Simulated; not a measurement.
# Quasiparticle gap of AlP (zincblende (110) film, 5 layers), part 2 of 2

Aim: the quasiparticle gap of AlP (zincblende (110) film, 5 layers), starting from LDA.

LDA, then G0W0 on it, plane waves, PAW. Known limits of the many-body steps: finite bands, screening cutoff and k mesh; no spin-orbit coupling in G0W0; screening cutoff under 40 eV in some runs; crude mesh.

So far. Step 2 (Bands along the symmetry lines): Over mesh and path the gap is 0.945 eV, from k = Γ to k = (0.500, 0.000, 0.000). The least direct gap found is 1.207 eV, at k = (0.500, 0.000, 0.000). The program's warnings for this run: xc potential rough in thin density.

## Step 3: One-shot GW

G0W0 replaces the xc potential by a self-energy built once from the orbitals of the start. Levels are corrected in the window of bands that the input names, at points of the mesh.

This step: G0W0 on LDA, plane waves, PAW; PAW set soft_1.

input.yaml reads:

```yaml
crystal:
  lattice:
    - [3.8544390642, 0.0, 0.0]
    - [0.0, 5.451, 0.0]
    - [0.0, 0.0, 39.2]
  atoms:
    - { symbol: Al, position: [0.0, 0.0548400887, 0.4135575912] }
    - { symbol: P, position: [0.5, 0.2577669163, 0.3977603156] }
    - { symbol: Al, position: [0.5, 0.4767593414, 0.4492904226] }
    - { symbol: P, position: [0.0, 0.7266113576, 0.4511947994] }
    - { symbol: Al, position: [0.0, -0.0181244554, 0.5] }
    - { symbol: P, position: [0.5, 0.2361690473, 0.5] }
    - { symbol: Al, position: [0.5, 0.4767593414, 0.5507095774] }
    - { symbol: P, position: [0.0, 0.7266113576, 0.5488052006] }
    - { symbol: Al, position: [0.0, 0.0548400887, 0.5864424088] }
    - { symbol: P, position: [0.5, 0.2577669163, 0.6022396844] }
  periodic: [true, true, false]
kpoints:
  mp_grid: { grid: [4, 2, 1] }
hamiltonian:
  xc: lda
  pseudopotentials: { kind: paw, paw: { folder: soft_1 }, xc_functional: pbe }
scf:
  occupations: { method: fixed }
  convergence: { dr2_threshold: 1.0e-10 }
gw:
  n_empty_bands: 661
  ecut_chi: 50.0
  qp_bands: [v3, c3]
  qp_kpoints: band_edges
  screening: { model: contour_deformation }
```

Launch:

```console
> dft run input.yaml --threads 8 --pin off --max-ram 17510MiB --backend cpu --events-out ev --progress --plain --runs-dir out
```

Numbers of over 12 decimals in the logs are rounded to 6 here.

The program printed:

```text
[...]
Crystal: 10 atoms, lattice volume = 823.613 Å³
Basis set: ecut = 420 eV, 16101 PW (Γ)
Bands: 30, of which v1, the nominal top of the filled ones, is band 20 counted from 1 (19 counted from 0)
Symmetry: 4 space group operations
[...]
k-points: 6 of 8
[...]
SCF iter   1: F=—  HF=-6200.264942 eV  |F-HF|=—  |Δ(HF+E_count)|=         —  Δρ=2.45e-2  dr2=8.42e0  ethr=3.10e-3  ⟨swp⟩=7.2  Hψ=1073  notcnv=0  defer=45
[...]
SCF iter  12: F=-6197.248614 eV  HF=-6197.248614 eV  |F-HF|=4.55e-12  |Δ(HF+E_count)|=  1.05e-10  Δρ=5.53e-8  dr2=3.90e-11  ethr=1.00e-12  ⟨swp⟩=21.0  Hψ=1574  notcnv=0
SCF 1 converged in 12 iterations: F = -6197.248614 eV  dr2 = 3.90e-11
[...]
NSCF: frozen V_eff on 6 k-points
G₀W₀ screening: q 1/6
[... further progress lines ...]
SCF converged after 12 iterations
Free energy (F): -6197.248614 eV
[...]
Internal energy: -6197.248614 eV  (E = F + TS)
E sigma→0 (E₀):  -6197.248614 eV
Fermi energy:    -5.881746 eV
[...]
--- Band table (eV; the first three rows and the last of 6) ---
  k-point 0: bands = [... 16 lower, -6.1933, -6.1443, -6.0910, -5.8817, -4.2169, -3.5139, -3.3898, -2.6676, ... 6 higher]
  k-point 1: bands = [... 16 lower, -6.6910, -6.5501, -6.2639, -6.2446, -3.4057, -3.2943, -3.0104, -2.6079, ... 6 higher]
  k-point 2: bands = [... 16 lower, -7.1621, -6.8810, -6.5515, -6.1271, -3.6151, -3.5798, -2.5039, -2.4893, ... 6 higher]
  k-point 5: bands = [... 16 lower, -7.1420, -6.9292, -6.2526, -6.0192, -3.8811, -3.2022, -2.4199, -2.1838, ... 6 higher]
--- G₀W₀: contour deformation, 6 samples at zero and on the imaginary axis and 1 off it, 8 q-points, 661 empty bands' worth ---
  eigenvalues of the whole cell's RPA ε∞ on this k-mesh (on a slab, of 1 + 4πα/V) = 1.2296, 2.8212, 3.8336; static W/v taken at q = 0 is 0.459888
  gw.qp_kpoints: band_edges: 6 of 6 stored k-points solved, in 1 pass; an edge of the gap read off the rows below is read off those points alone
    ik  band        ε_KS         Σx   Σc(E_QP)       V_xc       Z   E_QP_lin       E_QP  E_QP is
     0    18     -6.1443   -16.0636     1.8147   -13.9831  0.7332    -6.4120    -6.4102  root
     0    19     -6.0910   -15.3432     1.6784   -13.4286  0.7319    -6.3286    -6.3272  root
     0    20     -5.8817   -15.9924     1.7273   -14.0364  0.7407    -6.1116    -6.1103  root
     0    21     -4.2169    -5.9775    -3.3976    -9.9471  0.7585    -3.6360    -3.6449  root
     0    22     -3.5139    -6.0783    -3.6977   -10.4866  0.7505    -2.7874    -2.8033  root
     0    23     -3.3898    -6.3416    -3.4887   -10.4616  0.7533    -2.7456    -2.7585  root
     1    18     -6.5501   -15.9693     1.9187   -13.7544  0.7301    -6.8486    -6.8463  root
     1    19     -6.2639   -15.0322     1.7710   -12.9764  0.7258    -6.5510    -6.5487  root
     1    20     -6.2446   -14.9371     1.7324   -12.9204  0.7219    -6.5314    -6.5290  root
     1    21     -3.4057    -6.0706    -3.6284   -10.3406  0.7508    -2.7503    -2.7642  root
     1    22     -3.2943    -6.5790    -3.6219   -10.8977  0.7511    -2.5808    -2.5974  root
     1    23     -3.0104    -7.1088    -3.7490   -11.6526  0.7502    -2.1908    -2.2155  root
     2    18     -6.8810   -15.1535     1.9234   -12.9087  0.7201    -7.2057    -7.2022  root
     2    19     -6.5515   -14.8041     1.8983   -12.5384  0.7160    -6.9237    -6.9189  root
     2    20     -6.1271   -14.6362     1.6942   -12.6667  0.7247    -6.4046    -6.4024  root
     2    21     -3.6151    -6.2080    -3.4359   -10.2067  0.7448    -3.0423    -3.0522  root
     2    22     -3.5798    -6.6106    -3.4993   -10.7203  0.7451    -2.9574    -2.9694  root
     2    23     -2.5039    -6.3202    -3.8118   -10.8580  0.7482    -1.7584    -1.7779  root
     3    18     -6.6895   -14.9054     1.7995   -12.8308  0.7210    -6.9668    -6.9645  root
     3    19     -6.3780   -15.0037     1.8730   -12.7912  0.7166    -6.7215    -6.7176  root
     3    20     -6.0162   -15.0260     1.7407   -12.9975  0.7237    -6.3064    -6.3040  root
     3    21     -3.2277    -5.7577    -3.6553   -10.0222  0.7427    -2.6058    -2.6185  root
     3    22     -3.0756    -5.8367    -3.7770   -10.2524  0.7410    -2.4216    -2.4368  root
     3    23     -2.0489    -6.2678    -3.9719   -10.9721  0.7423    -1.2955    -1.3166  root
     4    18     -7.1476   -14.8425     1.8027   -12.7723  0.7294    -7.4171    -7.4152  root
     4    19     -6.5477   -14.6200     1.9966   -12.2107  0.7038    -6.9680    -6.9604  root
     4    20     -6.1436   -14.7223     1.7359   -12.6874  0.7175    -6.4454    -6.4426  root
     4    21     -4.9440    -6.3814    -3.1260   -10.0203  0.7561    -4.4244    -4.4311  root
     4    22     -4.1834    -5.5750    -3.4400    -9.5634  0.7475    -3.6277    -3.6350  root
     4    23     -3.4460    -5.2431    -3.5423    -9.3279  0.7650    -2.8956    -2.9036  root
     5    18     -6.9292   -14.8850     1.9233   -12.6080  0.7175    -7.2865    -7.2830  root
     5    19     -6.2526   -15.1876     1.8430   -13.0212  0.7242    -6.5792    -6.5760  root
     5    20     -6.0192   -14.8670     1.7426   -12.8505  0.7196    -6.2953    -6.2931  root
     5    21     -3.8811    -6.0541    -3.4859   -10.1363  0.7495    -3.2741    -3.2849  root
     5    22     -3.2022    -6.1618    -3.6425   -10.4447  0.7351    -2.5485    -2.5619  root
     5    23     -2.4199    -7.4988    -3.6825   -11.9289  0.7513    -1.6526    -1.6722  root
```

Wall time 5.1 min (8 threads of Arm Neoverse V1, shared host); peak memory 14 GiB.

Numbers from this step:

| Quantity | Value |
| --- | --- |
| bands summed | 681 |
| plane waves in the screening matrix | 663 |
| q-points in the mesh | 8 |
| G0W0 gap over the corrected points | 1.679 eV |
| k of the valence top | 0, 0, 0 |
| k of the conduction bottom | -0.5, 0, 0 |
| starting gap on the mesh | 0.9378 eV |
| Z at the valence top | 0.7407 |
| Z at the conduction bottom | 0.7561 |
| least direct G0W0 gap over the corrected points | 2.012 eV |

Over all 6 irreducible mesh points the G0W0 gap is 1.679 eV, from k = Γ to k = (-0.500, 0.000, 0.000). The LDA gap of this run on the mesh is 0.938 eV. The two states that bound the G0W0 gap lie that far apart at the start, so the correction of the gap is 1.679 − 0.938 = +0.741 eV. The start of this run differs from the step before in mesh (6×4×1 and 4×2×1).

Labels follow the order of the start: v1 is the top filled band, c1 the lowest empty one; levels that stay degenerate share a row, the window can cut a multiplet, doubted levels are not marked in this list, bands outside the window were not corrected, and the list may be a part of the corrected levels. The levels before and after the correction (eV, zero at the valence-band top of each column):

```csv
,conduction bottom,valence top
Kohn-Sham,0.94,0.00
G0W0,1.68,0.00
```

|  | level | occupation | energy (eV) |
| --- | --- | --- | --- |
| Kohn-Sham | Γ v3 | 2 | -0.263 |
| Kohn-Sham | Γ v2 | 2 | -0.209 |
| Kohn-Sham | Γ v1 | 2 | 0.000 |
| Kohn-Sham | Γ c1 | 0 | 1.665 |
| Kohn-Sham | Γ c2 | 0 | 2.368 |
| Kohn-Sham | Γ c3 | 0 | 2.492 |
| Kohn-Sham | (-0.5 0 0) v3 | 2 | -1.266 |
| Kohn-Sham | (-0.5 0 0) v2 | 2 | -0.666 |
| Kohn-Sham | (-0.5 0 0) v1 | 2 | -0.262 |
| Kohn-Sham | (-0.5 0 0) c1 | 0 | 0.938 |
| Kohn-Sham | (-0.5 0 0) c2 | 0 | 1.698 |
| Kohn-Sham | (-0.5 0 0) c3 | 0 | 2.436 |
| G0W0 | Γ v3 | 2 | -0.300 |
| G0W0 | Γ v2 | 2 | -0.217 |
| G0W0 | Γ v1 | 2 | 0.000 |
| G0W0 | Γ c1 | 0 | 2.465 |
| G0W0 | Γ c2 | 0 | 3.307 |
| G0W0 | Γ c3 | 0 | 3.352 |
| G0W0 | (-0.5 0 0) v3 | 2 | -1.305 |
| G0W0 | (-0.5 0 0) v2 | 2 | -0.850 |
| G0W0 | (-0.5 0 0) v1 | 2 | -0.332 |
| G0W0 | (-0.5 0 0) c1 | 0 | 1.679 |
| G0W0 | (-0.5 0 0) c2 | 0 | 2.475 |
| G0W0 | (-0.5 0 0) c3 | 0 | 3.207 |

The parts of the quasiparticle energy for the two states that bound the G0W0 gap, in eV on the run's own scale (QP = start + Σx + Σc − Vxc, with Σc at the quasiparticle energy):

```csv
edge,k,band,start,Σx,Σc,Vxc,Z,QP
valence top,Γ,20,−5.882,−15.992,1.727,−14.036,0.741,−6.110
conduction bottom,"(-0.500, 0.000, 0.000)",21,−4.944,−6.381,−3.126,−10.020,0.756,−4.431
```

## Step 4: The runs together

Each gap is the least one over the points named; times are wall times on shared hosts, not benchmarks. A G0W0 time includes the run's own self-consistent start. Rows marked * are further runs, not shown as steps, whose inputs differ from the G0W0 step on the same start in the columns given; solver thresholds can differ too. Symmetry makes (0.500, 0.000, 0.000) and (-0.500, 0.000, 0.000) one point.

```csv
level,mesh,"files, cutoff","bands summed, screening",points,gap (eV),valence top,conduction bottom,least direct gap (eV),time
LDA,6×4×1,"soft_1 PAW, 420 eV",-,mesh and path,0.945,Γ,"(0.500, 0.000, 0.000)",1.207,13 s
G0W0@LDA*,4×2×1,"soft_1 PAW, 420 eV","297, 28 eV",all 6 irreducible mesh points,1.550,Γ,"(-0.500, 0.000, 0.000)",1.936,66 s
G0W0@LDA,4×2×1,"soft_1 PAW, 420 eV","681, 50 eV",all 6 irreducible mesh points,1.679,Γ,"(-0.500, 0.000, 0.000)",2.012,5.1 min
```

## Step 5: Outcome

| Item | Value |
| --- | --- |
| LDA gap over mesh and path | 0.945 eV, from k = Γ to k = (0.500, 0.000, 0.000) |
| G0W0@LDA gap over all 6 irreducible mesh points | 1.679 eV, from k = Γ to k = (-0.500, 0.000, 0.000) |
| GW settings | 4×2×1 mesh, 661 empty bands, screening to 50 eV, PAW set soft_1 files |
| known limits | finite bands, screening cutoff and k mesh; no spin-orbit coupling in G0W0; screening cutoff under 40 eV in some runs; crude mesh |

What this shows: Over all 6 irreducible mesh points the G0W0 gap is 1.679 eV, from k = Γ to k = (-0.500, 0.000, 0.000). The LDA gap of this run on the mesh is 0.938 eV. The two states that bound the G0W0 gap lie that far apart at the start, so the correction of the gap is 1.679 − 0.938 = +0.741 eV. The valence state moves by −6.110 − (−5.882) = −0.228 eV and the conduction state by −4.431 − (−4.944) = +0.513 eV, on the run's own scale; with 297 bands the edge states move by +0.066 and +0.678 eV, so the split between the edges depends on the bands and cutoff. Both edges that LDA shows over mesh and path lie at k points where levels were corrected. Levels at other points were not corrected, so a lower G0W0 gap elsewhere in the zone is not ruled out. From 297 bands and 28 eV to 681 bands and 50 eV the gap moves by 1.679 − 1.550 = +0.129 eV; bands and screening cutoff rise together, so their parts are not told apart. Two runs can't test a law of convergence, so the limit is not known. The G0W0 runs are scalar-relativistic. No pair of G0W0 runs that differ in the mesh alone is shown (4×2×1 is a supercell whose nearest images lie 11 Å apart), so the error from the mesh is not known here. G0W0 is shown with one set of atomic data (soft_1 PAW), so the error from the files is not known here. A screening cutoff under 40 eV is crude: G0W0@LDA with 297 bands at 28 eV. The 4×2×1 mesh is crude for this cell: the images of its supercell lie only 11 Å apart.

[Paths, hosts, dates, memory and timing lines, banners, echoed tables and standing remarks are left out of the program output.]

[Logs are printed without paths, hosts, clocks, repeated set-up lines and the standing remarks that a program may print on its own settings, such as how far it seeks lower states.]

[Runs of the session that timed out or met a known fault of the program may be left out.]

[Cells called generated may have been cut or substituted from an entry of the Crystallography Open Database or the Materials Project.]

[Hosts, paths, dates, database ids (printed as entryN), source tags and the programs' standing remarks are cut or masked in the printed files.]
